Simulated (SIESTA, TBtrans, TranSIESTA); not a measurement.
# Transport through 5 atomic layers of GaAs(001), As-terminated, between Au(100) leads (relaxed at zero bias, lead layers held), part 2 of 6

A study of how the conductance of 5 atomic layers of GaAs(001), As-terminated, between Au(100) leads (relaxed at zero bias, lead layers held) changes with the level of theory. The current runs along the third cell vector; the first and last atoms are layers of the leads.

SIESTA 5.4.2, TranSIESTA 5.4.2 and TBtrans 5.4.2; PBE, numerical atomic orbitals (DZP), PseudoDojo norm-conserving files converted to PSML; other levels are named step by step (the session's first sound run).

So far. Step 2 (Relaxation with the leads held): The path lists 14 of the run's 15 geometries; the energy of the last one is missing from the table. From the first geometry to the last the energy changes by -0.338 eV.

## Step 3: One principal layer of the lead

This step: PBE, numerical atomic orbitals (DZP), PseudoDojo norm-conserving files converted to PSML; periodic bulk run (SIESTA 5.4.2).

System of this step: principal layer of the lead. The cell holds 8 atoms: 8 Au. Cell: a = 4.170 Å, b = 4.170 Å, c = 8.340 Å, α = 90.0°, β = 90.0°, γ = 90.0°. The structure's axis is c.

First the electrode alone: a periodic run of one principal layer, saved for the self-energies. Its Fermi level is the reference for all that follows.

ELEC.fdf reads:

```
SystemLabel ELEC
NumberOfAtoms 8
NumberOfSpecies 3
%block ChemicalSpeciesLabel
  1 79 Au
  2 33 As
  3 31 Ga
%endblock ChemicalSpeciesLabel
LatticeConstant 1.0 Ang
%block LatticeVectors
  4.170000 0.000000 0.000000
  0.000000 4.170000 0.000000
  0.000000 0.000000 8.340000
%endblock LatticeVectors
AtomicCoordinatesFormat Ang
%block AtomicCoordinatesAndAtomicSpecies
  0.000000 0.000000 1.042500 1
  2.085000 2.085000 1.042500 1
  2.085000 0.000000 3.127500 1
  0.000000 2.085000 3.127500 1
  0.000000 0.000000 5.212500 1
  2.085000 2.085000 5.212500 1
  2.085000 0.000000 7.297500 1
  0.000000 2.085000 7.297500 1
%endblock AtomicCoordinatesAndAtomicSpecies
XC.Functional GGA
XC.Authors PBE
PAO.BasisSize DZP
PAO.EnergyShift 0.01 Ry
PAO.SplitNorm 0.15
Mesh.Cutoff 300 Ry
ElectronicTemperature 300 K
Spin non-polarized
MaxSCFIterations 200
SCF.MustConverge true
SCF.DM.Tolerance 0.0001
SCF.H.Tolerance 0.001 eV
SCF.Mixer.Method Pulay
SCF.Mixer.Weight 0.05
SCF.Mixer.History 10
WriteMullikenPop 1
%block kgrid.MonkhorstPack
  6 0 0 0.0
  0 6 0 0.0
  0 0 12 0.0
%endblock kgrid.MonkhorstPack
Diag.ParallelOverK true
TS.HS.Save true
TS.DE.Save true
```

The run is started by

```console
$ OMP_NUM_THREADS=1 mpirun -n 4 siesta ELEC.fdf > dzp.lead.out
```

Output:

```text
[set-up: chosen lines alone; mixer, timer, moment and ruler lines and repeats of a warning are left out throughout]
                           *  WELCOME TO SIESTA  *
reinit: Reading from file ELEC.fdf
reinit: System Label: ELEC
Semicore shell(s) with  8 electrons included in the valence for Au
Semicore shell(s) with 10 electrons included in the valence for As
Semicore shell(s) with 10 electrons included in the valence for Ga
%block PAO.Basis                 # Define Basis set
# WARNING: This information might be incomplete!
Au                    5                    # Species label, number of l-shells
 n=5   0   1                         # n, l, Nzeta
   2.437
   1.000
 n=6   0   2                         # n, l, Nzeta
   6.130      4.444
   1.000      1.000
 n=5   1   1                         # n, l, Nzeta
   2.867
   1.000
 n=6   1   1                         # n, l, Nzeta
   6.130
   1.000
 n=5   2   2                         # n, l, Nzeta
   4.668      3.122
   1.000      1.000
As                    4                    # Species label, number of l-shells
 n=4   0   2                         # n, l, Nzeta
   4.878      3.442
   1.000      1.000
 n=4   1   2                         # n, l, Nzeta
   6.330      4.543
   1.000      1.000
 n=3   2   1                         # n, l, Nzeta
   2.547
   1.000
 n=4   2   1                         # n, l, Nzeta
   6.330
   1.000
Ga                    4                    # Species label, number of l-shells
 n=4   0   2                         # n, l, Nzeta
   5.761      4.135
   1.000      1.000
 n=4   1   2                         # n, l, Nzeta
   7.969      5.866
   1.000      1.000
 n=3   2   1                         # n, l, Nzeta
   3.094
   1.000
 n=4   2   1                         # n, l, Nzeta
   7.969
   1.000
%endblock PAO.Basis
siesta: System type = bulk
initatomlists: Number of atoms, orbitals, and projectors:      8   152   200
redata: Spin configuration                          = none
redata: Mesh Cutoff                                 =   300.0000 Ry
redata: Max. number of SCF Iter                     =      200
Total number of electrons:   152.000000
siesta: k-grid: Number of k-points = 240
Attempting to read DM from file... Failed...
InitMesh: MESH = 48 x 48 x 90 = 207360
InitMesh: Mesh cutoff (required, used) =   300.000   321.851 Ry
[...]
iscf     Eharris(eV)        E_KS(eV)     FreeEng(eV)     dDmax    Ef(eV) dHmax(eV)
   scf:    1   -32185.910798   -32225.055074   -32225.065596  1.796731  0.693016 11.990292
   scf:    2   -32236.641173   -32230.953244   -32230.963551  0.103014  0.419524 10.613905
   scf:    3   -32260.927681   -32251.847213   -32251.854933  0.662901 -1.443272  0.136670
   scf:    4   -32251.781225   -32251.820534   -32251.828362  0.018868 -1.514937  0.263518
   scf:    5   -32251.868657   -32251.850413   -32251.858054  0.016492 -1.559256  0.049754
   scf:    6   -32251.846700   -32251.849534   -32251.857133  0.007368 -1.545263  0.079564
   scf:    7   -32251.851424   -32251.850924   -32251.858540  0.005021 -1.556453  0.006072
   scf:    8   -32251.850931   -32251.850928   -32251.858544  0.000086 -1.556121  0.004432
   scf:    9   -32251.850934   -32251.850932   -32251.858548  0.000234 -1.555548  0.000206
mix: Pulay -- inversion failed, > SVD [rank/size] 4 / 8
   scf:   10   -32251.850932   -32251.850932   -32251.858548  0.000015 -1.555529  0.000039
SCF Convergence by DM+H criterion
max |DM_out - DM_in|         :     0.0000152629
max |H_out - H_in|      (eV) :     0.0000392254
SCF cycle converged after 10 iterations
[...]
siesta: E_KS(eV) =           -32251.8509
[...]
Max    0.027534    constrained
[...]
siesta: Final energy (eV):
siesta:  Band Struct. =   -5007.517998
siesta:       Kinetic =    9241.663714
siesta:       Hartree =    5919.499755
siesta:         Edftu =       0.000000
siesta:       Eso     =       0.000000
siesta:    Ext. field =       0.000000
siesta:         Exch. =   -5336.336540
siesta:         Corr. =    -329.981033
siesta:     Bulk bias =       0.000000
siesta:   Exch.-corr. =   -5666.317573
siesta:  Ion-electron =  -22022.383013
siesta:       Ion-ion =  -19724.313815
siesta:       Ekinion =       0.000000
siesta: D3 dispersion =       0.000000
siesta:         Total =  -32251.850932
siesta:         Fermi =      -1.555529
[...]
WARNING: BASIS_ENTHALPY and BASIS_HARRIS_ENTHALPY files are deprecated. They will be removed in future releases.
[...]
Mulliken Atomic Populations:
Atom #   charge [q] valence [e]  Species
     1    -0.000000   19.000000  Au
     2    -0.000000   19.000000  Au
     3    -0.000000   19.000000  Au
     4    -0.000000   19.000000  Au
     5     0.000000   19.000000  Au
     6     0.000000   19.000000  Au
     7     0.000000   19.000000  Au
     8     0.000000   19.000000  Au
--------------------
 Total     0.000000
[...]
Job completed
Job completed
```

The job ended after 19 s (4 MPI ranks of Arm Neoverse V1, shared host; peak memory 0.8 GiB).

This step gave:

| Item | Value |
| --- | --- |
| free energy | -32251.8585 eV |
| Fermi energy | -1.556 eV |
| orbitals | 152 |
| largest coupling past the next principal layer | 0 eV |

SIESTA lists orbital radii in bohr. The longest on the lead's atoms, 6.13 bohr, is 3.24 Å, so two such orbitals overlap up to 6.49 Å; the nearest atoms of layers two apart are 10.63 Å apart. The projectors of the pseudopotentials let the Hamiltonian reach a little farther than the overlap.

The open system couples each principal layer to its neighbours alone. The stored Hamiltonian has no element past the next layer.

(Part 2 of 6 ends here.)

[Logs are printed without paths, hosts, clocks, repeated set-up lines and the standing remarks that a program may print on its own settings, such as how far it seeks lower states.]

[Hosts, paths, dates, database ids (printed as entryN), source tags and the programs' standing remarks are cut or masked in the printed files.]

[The hand estimate by Mott's formula is printed only where it lies within 25 % of the full integral.]
